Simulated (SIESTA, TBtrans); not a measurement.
**3 atomic layers of Ge(001) between NiSi2(001) leads (relaxed at zero bias, lead layers held): electron transport**

A study of how the conductance of 3 atomic layers of Ge(001) between NiSi2(001) leads (relaxed at zero bias, lead layers held) changes with the level of theory. The current runs along the third cell vector; the first and last atoms are layers of the leads.

Program: SIESTA 5.4.2 and TBtrans 5.4.2. Level of theory: PBE, numerical atomic orbitals (DZP), PseudoDojo norm-conserving files converted to PSML; other levels are named step by step, in the first sound run; inputs show where later runs differ. Results are calculated unless marked as measured.

Most raw output is cut from this account.

### 1. Set-up

The cell holds 41 atoms: 12 Ni, 26 Si and 3 Ge. Cell: a = 3.847 Å, b = 3.847 Å, c = 38.584 Å, α = 90.0°, β = 90.0°, γ = 90.0°. Regions: left electrode layer, 12 atoms (4 Ni and 8 Si); scattering region, 17 atoms (4 Ni, 10 Si and 3 Ge); right electrode layer, 12 atoms (4 Ni and 8 Si). The structure's axis is c.

### 2. Relaxation with the leads held

The cell was put together by a script, and a conductance hangs on how the channel binds, so the channel relaxes first, in a cell of fixed length. The input lists the atoms that are held; the electrode layers are among them, since they must match the electrode run.

Input file RELAX.fdf:

```
SystemLabel RELAX
NumberOfAtoms 41
NumberOfSpecies 3
%block ChemicalSpeciesLabel
  1 28 Ni
  2 14 Si
  3 32 Ge
%endblock ChemicalSpeciesLabel
LatticeConstant 1.0 Ang
%block LatticeVectors
  3.846661 0.000000 0.000000
  0.000000 3.846661 0.000000
  0.000000 0.000000 38.584000
%endblock LatticeVectors
AtomicCoordinatesFormat Ang
%block AtomicCoordinatesAndAtomicSpecies
  0.000000 0.000000 0.680000 1
  1.923330 0.000000 2.040000 2
  0.000000 1.923330 2.040000 2
  1.923330 1.923330 3.400000 1
  1.923330 0.000000 4.760000 2
  0.000000 1.923330 4.760000 2
  0.000000 0.000000 6.120000 1
  1.923330 0.000000 7.480000 2
  0.000000 1.923330 7.480000 2
  1.923330 1.923330 8.840000 1
  1.923330 0.000000 10.200000 2
  0.000000 1.923330 10.200000 2
  0.000000 0.000000 11.560000 1
  1.923330 0.000000 12.920000 2
  0.000000 1.923330 12.920000 2
  1.923330 1.923330 14.280000 1
  1.923330 0.000000 15.640000 2
  0.000000 1.923330 15.640000 2
  0.000000 0.000000 17.100000 3
  1.923330 0.000000 18.612000 3
  1.923330 1.923330 20.124000 3
  1.923330 0.000000 21.584000 2
  0.000000 1.923330 21.584000 2
  0.000000 0.000000 22.944000 1
  1.923330 0.000000 24.304000 2
  0.000000 1.923330 24.304000 2
  1.923330 1.923330 25.664000 1
  1.923330 0.000000 27.024000 2
  0.000000 1.923330 27.024000 2
  0.000000 0.000000 28.384000 1
  1.923330 0.000000 29.744000 2
  0.000000 1.923330 29.744000 2
  1.923330 1.923330 31.104000 1
  1.923330 0.000000 32.464000 2
  0.000000 1.923330 32.464000 2
  0.000000 0.000000 33.824000 1
  1.923330 0.000000 35.184000 2
  0.000000 1.923330 35.184000 2
  1.923330 1.923330 36.544000 1
  1.923330 0.000000 37.904000 2
  0.000000 1.923330 37.904000 2
%endblock AtomicCoordinatesAndAtomicSpecies
XC.Functional GGA
XC.Authors PBE
PAO.BasisSize DZP
PAO.EnergyShift 0.01 Ry
PAO.SplitNorm 0.15
Mesh.Cutoff 200 Ry
ElectronicTemperature 1200 K
Spin non-polarized
MaxSCFIterations 100
SCF.MustConverge false
SCF.DM.Tolerance 0.001
SCF.H.Tolerance 0.01 eV
SCF.Mixer.Method Pulay
SCF.Mixer.Weight 0.1
SCF.Mixer.History 8
WriteMullikenPop 1
%block kgrid.MonkhorstPack
  4 0 0 0.0
  0 4 0 0.0
  0 0 1 0.0
%endblock kgrid.MonkhorstPack
Diag.ParallelOverK true
MD.TypeOfRun Broyden
MD.Steps 14
MD.MaxForceTol 0.1 eV/Ang
MD.MaxDispl 0.15 Ang
Geometry.Must.Converge false
WriteForces true
WriteMDXmol true
%block Geometry.Constraints
  atom [1 -- 12]
  atom [30 -- 41]
%endblock Geometry.Constraints
```

Started as:

```console
OMP_NUM_THREADS=1 mpirun -n 4 siesta RELAX.fdf > relax.out
```

It took 42 min on 4 MPI ranks of Intel Xeon Platinum 8259CL at 2.50GHz (Skylake/Cascade Lake), shared host; peak memory 1.6 GiB.

Relaxation path:

```
step  energy less that of the first step (eV)
   1                                   0.0000
   2                                  -0.2049
   4                                  -0.5048
   5                                  -0.5559
   7                                  -0.5775
   8                                  -0.6309
  10                                  -0.7247
  11                                  -0.7603
  13                                  -0.7668
  14                                  -0.7687
```

The atoms that moved most (Å):

```
atom     dx     dy      dz  length
Si22  0.000  0.000   0.355   0.355
Si17  0.000  0.000  -0.338   0.338
Ni24  0.000  0.000   0.229   0.229
Si23  0.000  0.000   0.215   0.215
Ni16  0.000  0.000  -0.206   0.206
Si18  0.000  0.000  -0.202   0.202
Si25  0.000  0.000   0.197   0.197
Si26  0.000  0.000   0.184   0.184
```

This step gave:

* free energy: -65063.1699 eV
* Fermi energy: -3.699 eV
* orbitals: 620
* largest force component on a free atom: 0.06391 eV/Å
* geometry steps: 15

The path lists 10 of the run's 15 geometries, picked evenly, with step numbers rebuilt afterwards that can be off by one. From the first geometry to the last the energy changes by -0.774 eV.

### 3. One principal layer of the lead

This step: PBE, numerical atomic orbitals (DZP), PseudoDojo norm-conserving files converted to PSML; periodic bulk run (SIESTA 5.4.2).

System of this step: principal layer of the lead. The cell holds 12 atoms: 4 Ni and 8 Si. Its edges and angles: a = 3.847 Å, b = 3.847 Å, c = 10.880 Å, α = 90.0°, β = 90.0°, γ = 90.0°. The structure's axis is c.

First the electrode alone: a periodic run of one principal layer, saved for the self-energies. Its Fermi level is the reference for all that follows.

Input file ELEC.fdf:

```
SystemLabel ELEC
NumberOfAtoms 12
NumberOfSpecies 3
%block ChemicalSpeciesLabel
  1 28 Ni
  2 14 Si
  3 32 Ge
%endblock ChemicalSpeciesLabel
LatticeConstant 1.0 Ang
%block LatticeVectors
  3.846661 0.000000 0.000000
  0.000000 3.846661 0.000000
  0.000000 0.000000 10.880000
%endblock LatticeVectors
AtomicCoordinatesFormat Ang
%block AtomicCoordinatesAndAtomicSpecies
  0.000000 0.000000 0.680000 1
  1.923330 0.000000 2.040000 2
  0.000000 1.923330 2.040000 2
  1.923330 1.923330 3.400000 1
  1.923330 0.000000 4.760000 2
  0.000000 1.923330 4.760000 2
  0.000000 0.000000 6.120000 1
  1.923330 0.000000 7.480000 2
  0.000000 1.923330 7.480000 2
  1.923330 1.923330 8.840000 1
  1.923330 0.000000 10.200000 2
  0.000000 1.923330 10.200000 2
%endblock AtomicCoordinatesAndAtomicSpecies
XC.Functional GGA
XC.Authors PBE
PAO.BasisSize DZP
PAO.EnergyShift 0.01 Ry
PAO.SplitNorm 0.15
Mesh.Cutoff 300 Ry
ElectronicTemperature 300 K
Spin non-polarized
MaxSCFIterations 200
SCF.MustConverge true
SCF.DM.Tolerance 0.0001
SCF.H.Tolerance 0.001 eV
SCF.Mixer.Method Pulay
SCF.Mixer.Weight 0.05
SCF.Mixer.History 10
WriteMullikenPop 1
%block kgrid.MonkhorstPack
  8 0 0 0.0
  0 8 0 0.0
  0 0 10 0.0
%endblock kgrid.MonkhorstPack
Diag.ParallelOverK true
TS.HS.Save true
TS.DE.Save true
```

Started as:

```console
OMP_NUM_THREADS=1 mpirun -n 4 siesta ELEC.fdf > periodic.lead.out
```

The job ended after 1.7 min (4 MPI ranks; peak memory 1 GiB).

This step gave:

| Property | Result |
| --- | --- |
| free energy | -19182.5825 eV |
| Fermi energy | -3.691 eV |
| orbitals | 180 |
| largest coupling past the next principal layer | 0 eV |

SIESTA lists orbital radii in bohr. The longest on the lead's atoms, 6.84 bohr, is 3.62 Å, so two such orbitals overlap up to 7.24 Å; the nearest atoms of layers two apart are 12.39 Å apart. The projectors of the pseudopotentials let the Hamiltonian reach a little farther than the overlap.

The open system couples each principal layer to its neighbours alone. The stored Hamiltonian has no element past the next layer.

### 4. The junction at zero bias, case PBE, DZP, periodic

This step: PBE, numerical atomic orbitals (DZP), PseudoDojo norm-conserving files converted to PSML; periodic run of the junction (SIESTA 5.4.2).

System of this step: 3 atomic layers of Ge(001) between NiSi2(001) leads as built, then relaxed. The cell holds 41 atoms: 12 Ni, 26 Si and 3 Ge. Cell: a = 3.847 Å, b = 3.847 Å, c = 38.584 Å, α = 90.0°, β = 90.0°, γ = 90.0°. Regions: left electrode layer, 12 atoms (4 Ni and 8 Si); scattering region, 17 atoms (4 Ni, 10 Si and 3 Ge); right electrode layer, 12 atoms (4 Ni and 8 Si). The structure's axis is c.

The junction runs as a periodic cell, and its Hamiltonian is saved for the transmission.

Input file DEV.fdf:

```
SystemLabel DEV
NumberOfAtoms 41
NumberOfSpecies 3
%block ChemicalSpeciesLabel
  1 28 Ni
  2 14 Si
  3 32 Ge
%endblock ChemicalSpeciesLabel
LatticeConstant 1.0 Ang
%block LatticeVectors
  3.846661 0.000000 0.000000
  0.000000 3.846661 0.000000
  0.000000 0.000000 38.584000
%endblock LatticeVectors
AtomicCoordinatesFormat Ang
%block AtomicCoordinatesAndAtomicSpecies
  0.000000 0.000000 0.680000 1
  1.923330 0.000000 2.040000 2
  0.000000 1.923330 2.040000 2
  1.923330 1.923330 3.400000 1
  1.923330 0.000000 4.760000 2
  0.000000 1.923330 4.760000 2
  0.000000 0.000000 6.120000 1
  1.923330 0.000000 7.480000 2
  0.000000 1.923330 7.480000 2
  1.923330 1.923330 8.840000 1
  1.923330 0.000000 10.200000 2
  0.000000 1.923330 10.200000 2
  -0.000002 -0.000002 11.482782 1
  1.923330 -0.000002 12.769341 2
  -0.000002 1.923333 12.784280 2
  1.923329 1.923328 14.074036 1
  1.923333 -0.000001 15.301713 2
  -0.000001 1.923334 15.438019 2
  0.000018 0.000015 17.018815 3
  1.923345 -0.000063 18.610722 3
  1.923171 1.923265 20.205251 3
  1.923338 -0.000027 21.938548 2
  -0.000112 1.923332 21.798682 2
  0.000009 0.000002 23.172951 1
  1.923331 0.000002 24.500791 2
  0.000006 1.923331 24.487697 2
  1.923332 1.923331 25.803086 1
  1.923332 0.000000 27.102020 2
  -0.000001 1.923331 27.106670 2
  0.000000 0.000000 28.384000 1
  1.923330 0.000000 29.744000 2
  0.000000 1.923330 29.744000 2
  1.923330 1.923330 31.104000 1
  1.923330 0.000000 32.464000 2
  0.000000 1.923330 32.464000 2
  0.000000 0.000000 33.824000 1
  1.923330 0.000000 35.184000 2
  0.000000 1.923330 35.184000 2
  1.923330 1.923330 36.544000 1
  1.923330 0.000000 37.904000 2
  0.000000 1.923330 37.904000 2
%endblock AtomicCoordinatesAndAtomicSpecies
XC.Functional GGA
XC.Authors PBE
PAO.BasisSize DZP
PAO.EnergyShift 0.01 Ry
PAO.SplitNorm 0.15
Mesh.Cutoff 300 Ry
ElectronicTemperature 300 K
Spin non-polarized
MaxSCFIterations 200
SCF.MustConverge true
SCF.DM.Tolerance 0.0001
SCF.H.Tolerance 0.001 eV
SCF.Mixer.Method Pulay
SCF.Mixer.Weight 0.05
SCF.Mixer.History 10
WriteMullikenPop 1
%block kgrid.MonkhorstPack
  8 0 0 0.0
  0 8 0 0.0
  0 0 2 0.0
%endblock kgrid.MonkhorstPack
%block TS.Elecs
  Left
  Right
%endblock TS.Elecs
%block TS.Elec.Left
  HS ELEC.TSHS
  DM-init bulk
  chemical-potential Left
  semi-inf-direction -A3
  electrode-position 1
  bulk true
  Eta 0.0001 eV
  Out-of-core true
  tbt.Out-of-core false
%endblock TS.Elec.Left
%block TS.Elec.Right
  HS ELEC.TSHS
  DM-init bulk
  chemical-potential Right
  semi-inf-direction +A3
  electrode-position end -1
  bulk true
  Eta 0.0001 eV
  Out-of-core true
  tbt.Out-of-core false
%endblock TS.Elec.Right
%block TS.ChemPots
  Left
  Right
%endblock TS.ChemPots
%block TS.ChemPot.Left
  mu V/2
  contour.eq
    begin
      C-Left
      T-Left
    end
%endblock TS.ChemPot.Left
%block TS.Contour.C-Left
  part circle
  from -130.0 eV + V/2 to -10 kT + V/2
  points 40
  method g-legendre
%endblock TS.Contour.C-Left
%block TS.Contour.T-Left
  part tail
  from prev to inf
  points 10
  method g-fermi
%endblock TS.Contour.T-Left
%block TS.ChemPot.Right
  mu -V/2
  contour.eq
    begin
      C-Right
      T-Right
    end
%endblock TS.ChemPot.Right
%block TS.Contour.C-Right
  part circle
  from -130.0 eV - V/2 to -10 kT - V/2
  points 40
  method g-legendre
%endblock TS.Contour.C-Right
%block TS.Contour.T-Right
  part tail
  from prev to inf
  points 10
  method g-fermi
%endblock TS.Contour.T-Right
TS.Elecs.Neglect.Principal true
TS.Contours.Eq.Pole 2.5 eV
%block TS.Contours.nEq
  neq
%endblock TS.Contours.nEq
%block TS.Contour.nEq.neq
  part line
  from -|V|/2 - 5 kT to |V|/2 + 5 kT
  delta 0.02 eV
  method mid-rule
%endblock TS.Contour.nEq.neq
Diag.ParallelOverK true
SaveElectrostaticPotential true
DM.UseSaveDM true
SolutionMethod diagon
TS.HS.Save true
```

Started as:

```console
OMP_NUM_THREADS=1 mpirun -n 4 siesta DEV.fdf > periodic.scf0.out
```

The job ended after 16 min (4 MPI ranks; peak memory 1.9 GiB).

This step gave:

| Quantity | Value |
| --- | --- |
| free energy | -65062.8406 eV |
| Fermi energy | -3.666 eV |
| orbitals | 620 |
| lead step | -0.04928 eV |

This run is periodic; the leads' self-energies come in only at the next step. Counted from each run's Fermi level, the end layer's on-site energies lie 0.049 eV from those of the bulk electrode, a small step on average.

### 5. Transmission at zero bias, case PBE, DZP, periodic

This step: PBE, numerical atomic orbitals (DZP), PseudoDojo norm-conserving files converted to PSML; Hamiltonian of the periodic cell between leads' self-energies (TBtrans 5.4.2).

With the Hamiltonian fixed, the transmission follows on an energy grid along the real axis; no further self-consistency is needed.

Input file TBT.fdf:

```
TS.Voltage 0 eV
TBT.HS DEV.TSHS
%block TBT.k
  14 0 0 0.0
  0 14 0 0.0
  0 0 1 0.0
%endblock TBT.k
%block TBT.Contour.line
  from -1.02 eV to 1.02 eV
  delta 0.04 eV
  method mid-rule
%endblock TBT.Contour.line
TBT.T.Bulk true
TBT.DOS.Gf true
TBT.T.Eig 0
TBT.Elecs.Eta 0.0001 eV
%include DEV.fdf
```

Started as:

```console
OMP_NUM_THREADS=1 mpirun -n 4 tbtrans TBT.fdf > periodic.tbt0.out
```

It took 15 min on 4 MPI ranks; peak memory 0.34 GiB.

Numbers from this step:

```yaml
transmission_at_the_fermi_level: 0.4038
open_channels_of_the_lead: 0.9840
conductance: 0.3907 G₀
conductance_per_area: 2.05e14 S/m²
```

One spin. The transmission by energy, zero at the Fermi level:

| energy (eV) | transmission |
| --- | --- |
| -1.000 | 0.454 |
| -0.920 | 0.434 |
| -0.880 | 0.483 |
| -0.840 | 0.489 |
| -0.800 | 0.447 |
| -0.720 | 0.407 |
| -0.640 | 0.422 |
| -0.600 | 0.413 |
| -0.520 | 0.371 |
| -0.440 | 0.306 |
| -0.360 | 0.306 |
| -0.320 | 0.286 |
| -0.240 | 0.249 |
| -0.160 | 0.395 |
| -0.120 | 0.402 |
| -0.040 | 0.368 |
| 0.000 | 0.404 |
| 0.040 | 0.393 |
| 0.120 | 0.463 |
| 0.160 | 0.506 |
| 0.240 | 0.452 |
| 0.320 | 0.504 |
| 0.360 | 0.528 |
| 0.440 | 0.538 |
| 0.520 | 0.540 |
| 0.600 | 0.550 |
| 0.640 | 0.541 |
| 0.720 | 0.548 |
| 0.800 | 0.697 |
| 0.880 | 0.734 |
| 0.920 | 0.829 |
| 0.960 | 0.833 |
| 1.000 | 0.759 |

At the mean Fermi level; k in fractions of b1, b2. Transmission by k, the first 40 of 100 rows:

```
      k1       k2    weight         t
 -0.4286        0    0.0102   1.34e-9
 -0.3571        0    0.0102   3.89e-4
 -0.2857        0    0.0102    0.1965
 -0.2143        0    0.0102     1.312
 -0.1429        0    0.0102      1.26
-0.07143        0    0.0102     1.447
       0        0  0.005102     1.869
     0.5        0  0.005102  4.08e-10
 -0.4286  0.07143    0.0102  9.09e-11
 -0.3571  0.07143    0.0102   1.69e-9
 -0.2857  0.07143    0.0102    0.9073
 -0.2143  0.07143    0.0102    0.3452
 -0.1429  0.07143    0.0102    0.8112
-0.07143  0.07143    0.0102     1.408
       0  0.07143    0.0102     1.408
 0.07143  0.07143    0.0102     1.408
  0.1429  0.07143    0.0102    0.8112
  0.2143  0.07143    0.0102    0.3452
  0.2857  0.07143    0.0102    0.9073
  0.3571  0.07143    0.0102   1.69e-9
  0.4286  0.07143    0.0102  9.09e-11
     0.5  0.07143    0.0102  5.11e-11
 -0.4286   0.1429    0.0102   1.09e-8
 -0.3571   0.1429    0.0102   5.61e-8
 -0.2857   0.1429    0.0102   1.72e-8
 -0.2143   0.1429    0.0102    0.6809
 -0.1429   0.1429    0.0102    0.8627
-0.07143   0.1429    0.0102    0.7994
       0   0.1429    0.0102     1.095
 0.07143   0.1429    0.0102    0.7994
  0.1429   0.1429    0.0102    0.8627
  0.2143   0.1429    0.0102    0.6809
  0.2857   0.1429    0.0102   1.72e-8
  0.3571   0.1429    0.0102   5.61e-8
  0.4286   0.1429    0.0102   1.09e-8
     0.5   0.1429    0.0102   3.80e-9
 -0.4286   0.2143    0.0102   1.07e-8
 -0.3571   0.2143    0.0102    0.9984
 -0.2857   0.2143    0.0102    0.5355
 -0.2143   0.2143    0.0102    0.2689
```

Mulliken DOS an atom, one spin over height of the atomic layer and energy from the Fermi level.

Ten even steps from '0' (0.05 states/eV) to '9' (0.95 states/eV), each cell a mean:
```
111111111111
111111121111
111111111111
111111111110
101111111110
101001111010
228941112110
101001001010
101001001010
101001001010
101001111010
001101001000
101001001010
101000001010
001000001010
100000000000
000000001010
000000000000
000000000000
000000000000
000000000000
100000000010
```
Columns: height of the atomic layer (Å) from 11.5 to 27.1 (not evenly spaced); rows upwards: energy from the Fermi level (eV) from -1 to 1.

One spin. Table of open channels of the lead by energy, zero at the Fermi level:

energy (eV), open channels of the lead and a bar from the least value:
```
   -1.000       1.24 ##########
   -0.920       1.12 #######
   -0.800       0.99 ####
   -0.720       0.87 #
   -0.600       0.95 ###
   -0.520       0.93 ###
   -0.440       0.83 
   -0.320       0.89 ##
   -0.240       0.84 
   -0.160       1.00 ####
   -0.040       0.94 ###
    0.000       0.98 ####
    0.040       1.02 #####
    0.160       1.23 ##########
    0.240       1.21 #########
    0.320       1.37 ##############
    0.440       1.43 ###############
    0.520       1.51 #################
    0.600       1.53 ##################
    0.720       1.56 ##################
    0.800       1.82 #########################
    0.920       2.02 ##############################
    1.000       1.90 ###########################
```

One spin; device region. The density of states, device by energy, zero at the Fermi level; read off at these points:

```
energy (eV)  density of states, device (states/eV)
     -1.000                                   1.52
     -0.960                                   1.67
     -0.880                                   1.43
     -0.840                                   1.34
     -0.800                                   1.43
     -0.720                                   1.17
     -0.680                                   1.90
     -0.640                                   1.24
     -0.560                                   1.77
     -0.520                                   1.87
     -0.440                                   1.30
     -0.400                                   1.77
     -0.360                                   1.72
     -0.280                                   1.87
     -0.240                                   1.89
     -0.200                                   1.84
     -0.120                                   2.05
     -0.080                                   2.15
     -0.040                                   1.67
      0.000                                   2.13
      0.040                                   2.41
      0.080                                   2.08
      0.120                                   2.16
      0.200                                   2.07
      0.240                                   1.90
      0.280                                   2.04
      0.360                                   2.31
      0.400                                   9.58
      0.440                                   3.50
      0.520                                   2.83
      0.560                                   2.25
      0.640                                   2.52
      0.680                                   2.39
      0.720                                   2.96
      0.800                                   2.86
      0.840                                   2.98
      0.880                                   3.73
      0.960                                   2.97
      1.000                                   2.91
```

The conductance is 0.391 G0. By hand: With G0 = 2e²/h = 77.48 µS, G = 0.391 × 77.48 µS = 30.3 µS, a resistance of 33.0 kΩ a cell. Per area that is a resistance of 0.00489 Ω µm², or 2.96 fΩ m² once the contact resistance of the lead's 0.9904 channels (thermal mean) is taken off.

[end of part 1 of 2]

[Logs are printed without paths, hosts, clocks, repeated set-up lines and the standing remarks that a program may print on its own settings, such as how far it seeks lower states.]

[Hosts, paths, dates, database ids (printed as entryN), source tags and the programs' standing remarks are cut or masked in the printed files.]
